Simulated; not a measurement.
## free-standing square Fe monolayer: parallel and opposed starts

Aim: find out whether free-standing square Fe monolayer carries moments, and which collinear order costs least.

Main program and level: unnamed code; PBE; plane-wave spin-polarised DFT, collinear, PAW, relaxation of atoms; PAW set soft_1.

## Step 1: The structure

The cell holds 1 atom: 1 Fe. Cell: a = 2.520 Å, b = 2.520 Å, c = 14.000 Å, α = 90.0°, β = 90.0°, γ = 90.0°. model lattice. Vacuum lies along c.

## Step 2: A first, coarse relaxation

File input.yaml:

```yaml
crystal:
  lattice:
    - [2.52, 0.0, 0.0]
    - [0.0, 2.52, 0.0]
    - [0.0, 0.0, 14.0]
  atoms:
    - { symbol: Fe, position: [0.0, 0.0, 0.5], spin: 2.8 }
magnetization:
  spin_polarized: true
kpoints:
  mp_grid: { grid: [12, 12, 1] }
hamiltonian:
  xc: pbe
  pseudopotentials: { kind: paw, paw: { folder: soft_1 } }
scf:
  occupations: { method: fermi_dirac, width: 0.1 }
  lower_state_search: "off"
relax:
  adjacent_minimum: "off"
  f_tol: 0.05
  max_steps: 40
```

On the command line:

```sh
> dft run input.yaml --threads 4 --pin off --max-ram 8192MiB --backend cpu --events-out ev --progress --plain --runs-dir out
```

Numbers of over 12 decimals in the logs are rounded to 6 here.

The log of the run:

```text
Engine: dft, aarch64-unknown-linux-gnu
Pseudopotentials: kind: paw
Pseudopotential: Fe, paw, valence charge 16, recommended cutoff 420 eV (normal), soft_1/Fe.paw
Functional definition: PBE
  parameter kappa = 0.804
  parameter beta = 0.066725
  exchange = pbe_x(kappa = kappa, mu = beta*pi^2/3)
  correlation = pbe_c(beta = beta)
Crystal: 1 atoms, lattice volume = 88.906 Å³
Basis set: ecut = 420 eV, 1735 PW (Γ), exchange–correlation on 36×36×192 points (8 copies of the dense FFT grid, shifted against one another)
Bands: 14, of which v1, the nominal top of the filled ones, is band 8 counted from 1 (7 counted from 0)
Symmetry: 16 space group operations
Space group: P4/mmm (ITA 123), of the structure as read, at distance tolerance 4.5e-5 Å
Magnetic group: BNS 123.339 (UNI 999), of the structure as read, at distance tolerance 4.5e-5 Å
k-points: 28 of 144
Non-local potential: Fe, projectors of the file, l = 0: 3, l = 1: 2, l = 2: 3, l = 3: 1
PAW form: soft (Blöchl's): semilocal exchange-correlation on the pseudo side does not see the compensation charge
PAW one-centre angular grid: Fe, 590 points (default); XC on 64 Gauss nodes
Initial density: superposition of atomic densities (neutral atoms: chi_scale 0, normalization atom)
Starting moments: Σ|m| = 2.8 μB on 1 of 1 site
Initial wavefunctions: pseudopotential atomic-orbital guess
Functional: x = pbe(κ = 0.804, μ = 0.219515), c = pbe(β = 0.066725)
SCF iter   1: F=—  HF=-4478.743227 eV  |F-HF|=—  |Δ(HF+E_count)|=         —  Δρ=2.96e-2 (↑2.96e-2 ↓2.25e-2)  dr2=2.20e0  dr2_m=1.65e-1  M=2.956 μB ∫|m|=2.963 μB  β_m=1.00  ethr=3.10e-3  ⟨swp⟩=5.7  Hψ=4355  notcnv=0
preconditioner: auto → LDOS  [metal: Δε(μ)=0.028 eV  Ē_g=8.216 eV  σ=0.100 eV  W_gap=0.07  n_scr=8 (ndim 8)  ℏωp=11.1 eV  f_vac=0.681  D(μ)=2.08/eV (n_scr^D=8)]
spin=Collinear: LDOS preconditioning applied to the charge; magnetization (m = ρ↑ − ρ↓) channel mixes plain (no charge-response kernel on spin).
SCF iter   2: F=—  HF=-4478.556554 eV  |F-HF|=—  |Δ(HF+E_count)|=   1.87e-1  Δρ=1.50e-2 (↑1.50e-2 ↓8.52e-3)  dr2=7.65e-1  dr2_m=2.99e-2  M=2.997 μB ∫|m|=3.039 μB  β_m=1.00  ethr=3.10e-3  ⟨swp⟩=2.4  Hψ=1796  notcnv=0  defer=15
SCF iter   3: F=—  HF=-4478.395614 eV  |F-HF|=—  |Δ(HF+E_count)|=   1.61e-1  Δρ=4.89e-3 (↑4.89e-3 ↓4.21e-3)  dr2=1.08e-1  dr2_m=6.72e-3  M=3.013 μB ∫|m|=3.073 μB  β_m=1.00  ethr=3.10e-3  ⟨swp⟩=2.7  Hψ=1234  notcnv=0  defer=15
SCF iter   4: F=—  HF=-4478.412486 eV  |F-HF|=—  |Δ(HF+E_count)|=   1.69e-2  Δρ=3.22e-3 (↑2.73e-3 ↓3.22e-3)  dr2=1.66e-2  dr2_m=1.45e-3  M=3.014 μB ∫|m|=3.090 μB  β_m=1.00  ethr=6.73e-4  ⟨swp⟩=2.4  Hψ=1407  notcnv=0  defer=15
SCF iter   5: F=—  HF=-4478.445779 eV  |F-HF|=—  |Δ(HF+E_count)|=   3.33e-2  Δρ=1.90e-3 (↑1.90e-3 ↓1.01e-3)  dr2=1.93e-3  dr2_m=1.15e-3  M=3.032 μB ∫|m|=3.114 μB  β_m=1.00  ethr=1.04e-4  ⟨swp⟩=2.2  Hψ=1452  notcnv=0  defer=15
SCF iter   6: F=—  HF=-4478.457227 eV  |F-HF|=—  |Δ(HF+E_count)|=   1.14e-2  Δρ=8.60e-4 (↑7.10e-4 ↓8.60e-4)  dr2=4.79e-4  dr2_m=2.84e-4  M=3.042 μB ∫|m|=3.127 μB  β_m=0.30  ethr=1.20e-5  ⟨swp⟩=2.1  Hψ=1170  notcnv=0  defer=15
Mixer restart at iter 6: flushing history
spin-set hold released at iteration 6 (site moments contracting): the magnetisation degrees of freedom join the quasi-Newton model from the next iteration; the mixer history was flushed
SCF iter   7: F=—  HF=-4478.465699 eV  |F-HF|=—  |Δ(HF+E_count)|=   8.47e-3  Δρ=8.28e-4 (↑6.51e-4 ↓8.28e-4)  dr2=2.67e-4  dr2_m=3.38e-4  M=3.045 μB ∫|m|=3.131 μB  β_m=0.65  ethr=3.00e-6  ⟨swp⟩=2.5  Hψ=1172  notcnv=0  defer=15
SCF iter   8: F=—  HF=-4478.474465 eV  |F-HF|=—  |Δ(HF+E_count)|=   8.77e-3  Δρ=4.54e-4 (↑3.32e-4 ↓4.54e-4)  dr2=2.21e-5  dr2_m=1.22e-4  M=3.056 μB ∫|m|=3.146 μB  β_m=0.82  ethr=1.67e-6  ⟨swp⟩=2.0  Hψ=1501  notcnv=0  defer=14
SCF iter   9: F=—  HF=-4478.474537 eV  |F-HF|=—  |Δ(HF+E_count)|=   7.17e-5  Δρ=1.08e-4 (↑1.08e-4 ↓8.09e-5)  dr2=1.83e-5  dr2_m=6.95e-7  M=3.056 μB ∫|m|=3.147 μB  β_m=0.73  ethr=1.38e-7  ⟨swp⟩=2.5  Hψ=1335  notcnv=0  defer=13
SCF iter  10: F=—  HF=-4478.474534 eV  |F-HF|=—  |Δ(HF+E_count)|=   2.14e-6  Δρ=1.14e-4 (↑5.97e-5 ↓1.14e-4)  dr2=2.03e-5  dr2_m=7.48e-7  M=3.057 μB ∫|m|=3.148 μB  β_m=0.73  ethr=1.14e-7  ⟨swp⟩=2.0  Hψ=1262  notcnv=0  defer=13
SCF iter  11: F=—  HF=-4478.474531 eV  |F-HF|=—  |Δ(HF+E_count)|=   3.59e-6  Δρ=1.01e-5 (↑7.67e-6 ↓1.01e-5)  dr2=2.89e-7  dr2_m=2.26e-8  M=3.056 μB ∫|m|=3.148 μB  β_m=0.86  ethr=1.14e-7  ⟨swp⟩=2.1  Hψ=945  notcnv=0  defer=13
SCF iter  12: F=-4478.474531 eV  HF=-4478.474531 eV  |F-HF|=1.32e-9  |Δ(HF+E_count)|=   2.49e-7  Δρ=1.37e-6 (↑1.03e-6 ↓1.37e-6)  dr2=9.20e-9  dr2_m=2.11e-10  M=3.056 μB ∫|m|=3.148 μB  ethr=6.25e-10  ⟨swp⟩=4.3  Hψ=2191  notcnv=0
SCF 1 converged in 12 iterations: F = -4478.474531 eV  dr2 = 9.20e-9
[...]
relax step   1: F+E_penalty+E_count = -4478.47453102 eV  Δ(F+E_penalty+E_count) = +0.000e0 eV  max|allowed force component| = 0.000e0 eV/Å  Δτ_max = 0.0000 Å  (12 SCF iters, accepted)
SCF converged after 12 iterations
Magnetization: 3.0563 μB (9.5282 up, 6.4718 down)
Absolute magnetization: 3.1476 μB (∫|ρ↑−ρ↓|, with the PAW one-centre terms)
Spin contamination: 0.0662 ħ² per cell (⟨S²⟩ above its minimum at these occupations)
Per-site moments (μB) at R_I (Å): [(2.978635, 1.0395)]
Free energy (F): -4478.474531 eV
Harris-Foulkes:  -4478.474531 eV  (|F-HF|=1.32e-9)
Internal energy: -4478.413502 eV  (E = F + TS)
E sigma→0 (E₀):  -4478.444016 eV
Entropy (-TS):   -0.061029 eV (-61.029 meV/atom)
Fermi energy:    -1.158350 eV
--- Per-component energies (eV) ---
  E_band       = -525.559234
  E_kinetic    = 325.055419
  E_local      = -9340.787834  (includes V_loc(G=0)·N_el)
  E_nonlocal   = 296.176248
  E_hartree    = 4331.476935
  E_xc         = -106.511424
  E_vxc        = -136.448727  (∫ρ·V_xc dr)
  E_paw        = -1386.301013  (= ΣΔE_a)
  E_vpaw       = -332.517784  (= ΣTr[D̂ρ^β])
  E_aug_tail   = -0.001043  (compensation charges beyond the density's cutoff)
  E_ewald      = 1402.479210
  E_smearing   = -0.061029  (= −TS)
  E_closure    = -0.000000  (closes the sum)
  Σ components = -4478.474531   (vs F -4478.474531, Δ=0.00e0)
--- Forces (eV/Å), atoms counted from 1 ---
  atom   1  Fe     0.00000000     0.00000000     0.00000000
  max |Σ_I F_I| component: 1.97e-31 eV/Å
--- Relaxed structure (1 steps of the walk, 1 accepted, 0 SCFs on fresh bases) ---
  F+E_penalty+E_count = -4478.47453102 eV   max|allowed force component| = 0.000e0 eV/Å
  atoms:
    - { symbol: Fe, position: [0.0, 0.0, 0.5] }
```

Wall time 1.2 s (4 threads of Arm Neoverse V2, shared host); peak memory 0.34 GiB; 3.8 s of CPU time.

The forces vanish from the start, and no atom moves.

## Step 3: Relaxing the structure

Against step 2, at the same geometry, the k-mesh and the force threshold change.

Edit input.yaml of step 2 so:

```diff
@@ -10,3 +10,3 @@
 kpoints:
-  mp_grid: { grid: [12, 12, 1] }
+  mp_grid: { grid: [18, 18, 1] }
 hamiltonian:
@@ -19,3 +19,3 @@
   adjacent_minimum: "off"
-  f_tol: 0.05
-  max_steps: 40
+  f_tol: 0.01
+  max_steps: 60
```

The log of the run:

```text
[...]
Crystal: 1 atoms, lattice volume = 88.906 Å³
Basis set: ecut = 420 eV, 1735 PW (Γ), exchange–correlation on 36×36×192 points (8 copies of the dense FFT grid, shifted against one another)
Bands: 14, of which v1, the nominal top of the filled ones, is band 8 counted from 1 (7 counted from 0)
Symmetry: 16 space group operations
[...]
k-points: 55 of 324
[...]
Starting moments: Σ|m| = 2.8 μB on 1 of 1 site
[...]
SCF iter   1: F=—  HF=-4478.745509 eV  |F-HF|=—  |Δ(HF+E_count)|=         —  Δρ=2.95e-2 (↑2.95e-2 ↓2.26e-2)  dr2=2.19e0  dr2_m=1.68e-1  M=2.966 μB ∫|m|=2.971 μB  β_m=1.00  ethr=3.10e-3  ⟨swp⟩=5.7  Hψ=8571  notcnv=0
[...]
SCF iter  13: F=-4478.477493 eV  HF=-4478.477493 eV  |F-HF|=3.35e-9  |Δ(HF+E_count)|=   4.29e-9  Δρ=1.33e-6 (↑1.33e-6 ↓9.53e-7)  dr2=5.20e-9  dr2_m=9.53e-11  M=3.076 μB ∫|m|=3.161 μB  ethr=6.25e-10  ⟨swp⟩=3.8  Hψ=4089  notcnv=0
SCF 1 converged in 13 iterations: F = -4478.477493 eV  dr2 = 5.20e-9
[...]
relax step   1: F+E_penalty+E_count = -4478.47749316 eV  Δ(F+E_penalty+E_count) = +0.000e0 eV  max|allowed force component| = 0.000e0 eV/Å  Δτ_max = 0.0000 Å  (13 SCF iters, accepted)
SCF converged after 13 iterations
Magnetization: 3.0763 μB (9.5382 up, 6.4618 down)
Absolute magnetization: 3.1610 μB (∫|ρ↑−ρ↓|, with the PAW one-centre terms)
[...]
Per-site moments (μB) at R_I (Å): [(2.990987, 1.0395)]
Free energy (F): -4478.477493 eV
[...]
Internal energy: -4478.416802 eV  (E = F + TS)
E sigma→0 (E₀):  -4478.447148 eV
Entropy (-TS):   -0.060691 eV (-60.691 meV/atom)
Fermi energy:    -1.159749 eV
[...]
--- Relaxed structure (1 steps of the walk, 1 accepted, 0 SCFs on fresh bases) ---
  F+E_penalty+E_count = -4478.47749316 eV   max|allowed force component| = 0.000e0 eV/Å
  atoms:
    - { symbol: Fe, position: [0.0, 0.0, 0.5] }
```

The job ended after 1.9 s (4 threads; peak memory 0.4 GiB).

The forces vanish from the start, and no atom moves.

## Step 4: Run 1 (ferro +)

The density is converged from the given moments; the state reached depends on that start.

All moments start parallel, the simplest order.

Edit input.yaml of step 3 so:

```diff
@@ -17,5 +17,6 @@
   lower_state_search: "off"
-relax:
-  adjacent_minimum: "off"
-  f_tol: 0.01
-  max_steps: 60
+checkpoint:
+  write: ground.run
+  compress: false
+  write_wavefunctions: false
+  write_every: 100000
```

The log of the run:

```text
[...]
Crystal: 1 atoms, lattice volume = 88.906 Å³
Basis set: ecut = 420 eV, 1735 PW (Γ)
Bands: 14, of which v1, the nominal top of the filled ones, is band 8 counted from 1 (7 counted from 0)
Symmetry: 16 space group operations
[...]
k-points: 55 of 324
[...]
Starting moments: Σ|m| = 2.8 μB on 1 of 1 site
[...]
SCF iter   1: F=—  HF=-4478.745500 eV  |F-HF|=—  |Δ(HF+E_count)|=         —  Δρ=2.95e-2 (↑2.95e-2 ↓2.26e-2)  dr2=2.19e0  dr2_m=1.68e-1  M=2.966 μB ∫|m|=2.971 μB  β_m=1.00  ethr=3.10e-3  ⟨swp⟩=5.7  Hψ=8569  notcnv=0
[...]
SCF iter  13: F=-4478.477481 eV  HF=-4478.477481 eV  |F-HF|=4.05e-9  |Δ(HF+E_count)|=   2.39e-9  Δρ=1.44e-6 (↑1.44e-6 ↓1.02e-6)  dr2=6.33e-9  dr2_m=8.10e-11  M=3.076 μB ∫|m|=3.161 μB  ethr=6.25e-10  ⟨swp⟩=2.0  Hψ=2866  notcnv=0
SCF 1 converged in 13 iterations: F = -4478.477481 eV  dr2 = 6.33e-9
[...]
SCF converged after 13 iterations
Magnetization: 3.0763 μB (9.5382 up, 6.4618 down)
Absolute magnetization: 3.1610 μB (∫|ρ↑−ρ↓|, with the PAW one-centre terms)
[...]
Per-site moments (μB) at R_I (Å): [(2.990989, 1.0395)]
Free energy (F): -4478.477481 eV
[...]
Internal energy: -4478.416790 eV  (E = F + TS)
E sigma→0 (E₀):  -4478.447136 eV
Entropy (-TS):   -0.060691 eV (-60.691 meV/atom)
Fermi energy:    -1.159753 eV
[...]
```

The job ended after 1.8 s (4 threads; peak memory 0.37 GiB).

Reading the cycles: dr2 is the Hartree energy of the density residual (eV), the measure of convergence; HF is the Harris–Foulkes estimate of the energy, which meets the free energy F at convergence.

Site moment by atom:

```csv
atom,site moment (μB)
Fe1,2.99
```

The run ends ferromagnetic, with moments up to 2.99 μB.

## Step 5: Run 2 (antiferro q=(1/2,1/2,0) +−)

Wavevectors q are in fractions of the reciprocal vectors of the first cell as typed.

Now an order with opposed moments, at the same cutoff and smearing.

This order needs a doubled cell of 2 atoms.

input.yaml, the sections that differ from step 4:

```yaml
crystal:
  lattice:
    - [5.04, 0.0, 0.0]
    - [2.52, 2.52, 0.0]
    - [0.0, 0.0, 14.0]
  atoms:
    - { symbol: Fe, position: [0.0, 0.0, 0.5], spin: 2.8 }
    - { symbol: Fe, position: [0.5, 0.0, 0.5], spin: -2.8 }
kpoints:
  mp_grid: { grid: [9, 18, 1] }
# magnetization, hamiltonian, scf, checkpoint: as in step 4
```

The log of the run:

```text
[...]
Crystal: 2 atoms, lattice volume = 177.811 Å³
Basis set: ecut = 420 eV, 3443 PW (Γ)
Bands: 23, of which v1, the nominal top of the filled ones, is band 16 counted from 1 (15 counted from 0)
Symmetry: 16 space group operations
[...]
k-points: 30 of 162
[...]
Starting moments: Σ|m| = 5.6 μB on 2 of 2 sites
Starting magnetic order: antiferromagnet; a translation exchanges its spin sublattices: spin-degenerate at every k-point
[...]
SCF iter   1: F=—  HF=-8956.670576 eV  |F-HF|=—  |Δ(HF+E_count)|=         —  Δρ=2.53e-2 (↑2.53e-2 ↓2.53e-2)  dr2=3.82e0  dr2_m=3.47e-1  M=0.000 μB ∫|m|=5.577 μB  β_m=1.00  ethr=3.10e-3  ⟨swp⟩=7.0  Hψ=3474  notcnv=0
[...]
SCF iter  13: F=-8956.360687 eV  HF=-8956.360687 eV  |F-HF|=5.88e-8  |Δ(HF+E_count)|=   5.95e-7  Δρ=5.11e-6 (↑5.11e-6 ↓5.11e-6)  dr2=4.61e-8  dr2_m=1.81e-8  M=0.000 μB ∫|m|=5.993 μB  ethr=3.13e-10  ⟨swp⟩=2.3  Hψ=1310  notcnv=0
SCF 1 converged in 13 iterations: F = -8956.360687 eV  dr2 = 4.61e-8
[...]
SCF converged after 13 iterations
Magnetization: 0.0000 μB (16.0000 up, 16.0000 down)
Absolute magnetization: 5.9926 μB (∫|ρ↑−ρ↓|, with the PAW one-centre terms)
[...]
Per-site moments (μB) at R_I (Å): [(2.739612, 1.0395), (-2.739612, 1.0395)]
Free energy (F): -8956.360687 eV
[...]
Internal energy: -8956.153388 eV  (E = F + TS)
E sigma→0 (E₀):  -8956.257037 eV
Entropy (-TS):   -0.207299 eV (-103.649 meV/atom)
Fermi energy:    -1.237073 eV
[...]
```

Wall time 1.6 s (4 threads); peak memory 0.52 GiB; 5.6 s of CPU time.

Site moment by atom:

```csv
atom,site moment (μB)
Fe1,2.74
Fe2,-2.74
```

The run ends antiferromagnetic, with moments up to 2.74 μB, 297 meV an atom above the first run in free energy.

## Step 6: Start 3: antiferro q=(0,1/2,0) +−

The density is converged from the given moments; the state reached depends on that start.

The cell is doubled to 2 atoms to hold this order.

This run holds the same structure in another cell (a 5.040 → 2.520 Å, b 3.564 → 5.040 Å, γ 45.0 → 90.0°).

input.yaml, the sections that differ from step 5:

```yaml
crystal:
  lattice:
    - [2.52, 0.0, 0.0]
    - [0.0, 5.04, 0.0]
    - [0.0, 0.0, 14.0]
  atoms:
    - { symbol: Fe, position: [0.0, 0.0, 0.5], spin: 2.8 }
    - { symbol: Fe, position: [0.0, 0.5, 0.5], spin: -2.8 }
kpoints:
  mp_grid: { grid: [18, 9, 1] }
# magnetization, hamiltonian, scf, checkpoint: as in step 5
```

The log of the run:

```text
[...]
Crystal: 2 atoms, lattice volume = 177.811 Å³
Basis set: ecut = 420 eV, 3483 PW (Γ)
Bands: 23, of which v1, the nominal top of the filled ones, is band 16 counted from 1 (15 counted from 0)
Symmetry: 8 space group operations
[...]
k-points: 50 of 162
[...]
Starting moments: Σ|m| = 5.6 μB on 2 of 2 sites
[...]
SCF converged after 14 iterations
Magnetization: 0.0000 μB (16.0000 up, 16.0000 down)
Absolute magnetization: 6.1020 μB (∫|ρ↑−ρ↓|, with the PAW one-centre terms)
[...]
Per-site moments (μB) at R_I (Å): [(2.811901, 1.0395), (-2.811901, 1.0395)]
Free energy (F): -8956.609180 eV
[...]
Internal energy: -8956.452721 eV  (E = F + TS)
E sigma→0 (E₀):  -8956.530950 eV
Entropy (-TS):   -0.156459 eV (-78.230 meV/atom)
Fermi energy:    -1.110431 eV
[...]
```

Run time: 3.2 s. Hardware: 4 threads; peak memory 0.57 GiB.

Site moment by atom:

```csv
atom,site moment (μB)
Fe1,2.81
Fe2,-2.81
```

The run ends antiferromagnetic, with moments up to 2.81 μB, 173 meV an atom above the first run in free energy.

## Step 7: The states side by side

Lowest of the starts tried; no proof of the ground state. Ranking, by row:

```csv
typed order,final state,order kept,energy over the lowest (meV an atom),energy (meV a magnetic atom),largest moment (μB),net moment (μB a cell),atoms
ferro +,ferromagnetic,yes,0,0,2.991,3.076,1
"antiferro q=(0,1/2,0) +-",antiferromagnetic,yes,172.9,172.9,2.812,0,2
"antiferro q=(1/2,1/2,0) +-",antiferromagnetic,yes,297.1,297.1,2.74,0,2
```

## Step 8: Do the couplings give these energies?

Couplings from a run on the lowest state (constrained moments), for some of the shells:

```csv
pair,distance (Å),mean J (meV),range within the shell (meV)
Fe–Fe,2.52,37.2,0
Fe–Fe,3.56,1.33,0
```

With E = −Σ J e·e over ordered pairs, summed pair by pair out to 5.04 Å, the orders cost (meV a magnetic atom):

```csv
typed order,self-consistent,from the couplings
ferro +,0.0,0.0
"antiferro q=(0,1/2,0) +-",172.9,159.4
"antiferro q=(1/2,1/2,0) +-",297.1,297.5
```

## Step 9: Outcome

| Property | Result |
| --- | --- |
| lowest state found | ferromagnetic (typed ferro +) |
| largest site moment in that state | 2.99 μB |
| net moment a cell in that state | 3.08 μB |
| next state | antiferromagnetic, 173 meV a magnetic atom higher |

**Reading.** Of the runs that finished, the ferromagnetic state from the start «ferro +» lies lowest, with moments up to 2.99 μB, 173 meV a magnetic atom below the next, an antiferromagnetic state. The couplings rank the orders as the self-consistent runs do; the largest miss is 13.5 meV, on an order at 173 meV.

Caveats: Only free energies at a smearing of 0.1 eV are compared; with states at the Fermi level the differences shift at zero width. Only the starts of this study were tried, which is no proof of the ground state: further patterns and wavevectors are not in the ranking. The program's own search for lower states was off in the run that this rests on.

[Logs and program files are shortened in this print: banners, set-up blocks, solver, clock and traceback lines can be left out without a mark of their own.]

[Logs are printed without paths, hosts, clocks, repeated set-up lines and the standing remarks that a program may print on its own settings, such as how far it seeks lower states.]

[Hosts, paths, dates, database ids (printed as entryN), source tags and the programs' standing remarks are cut or masked in the printed files.]

[Where a cell is said to come from a database of computed structures, the database is the Materials Project.]
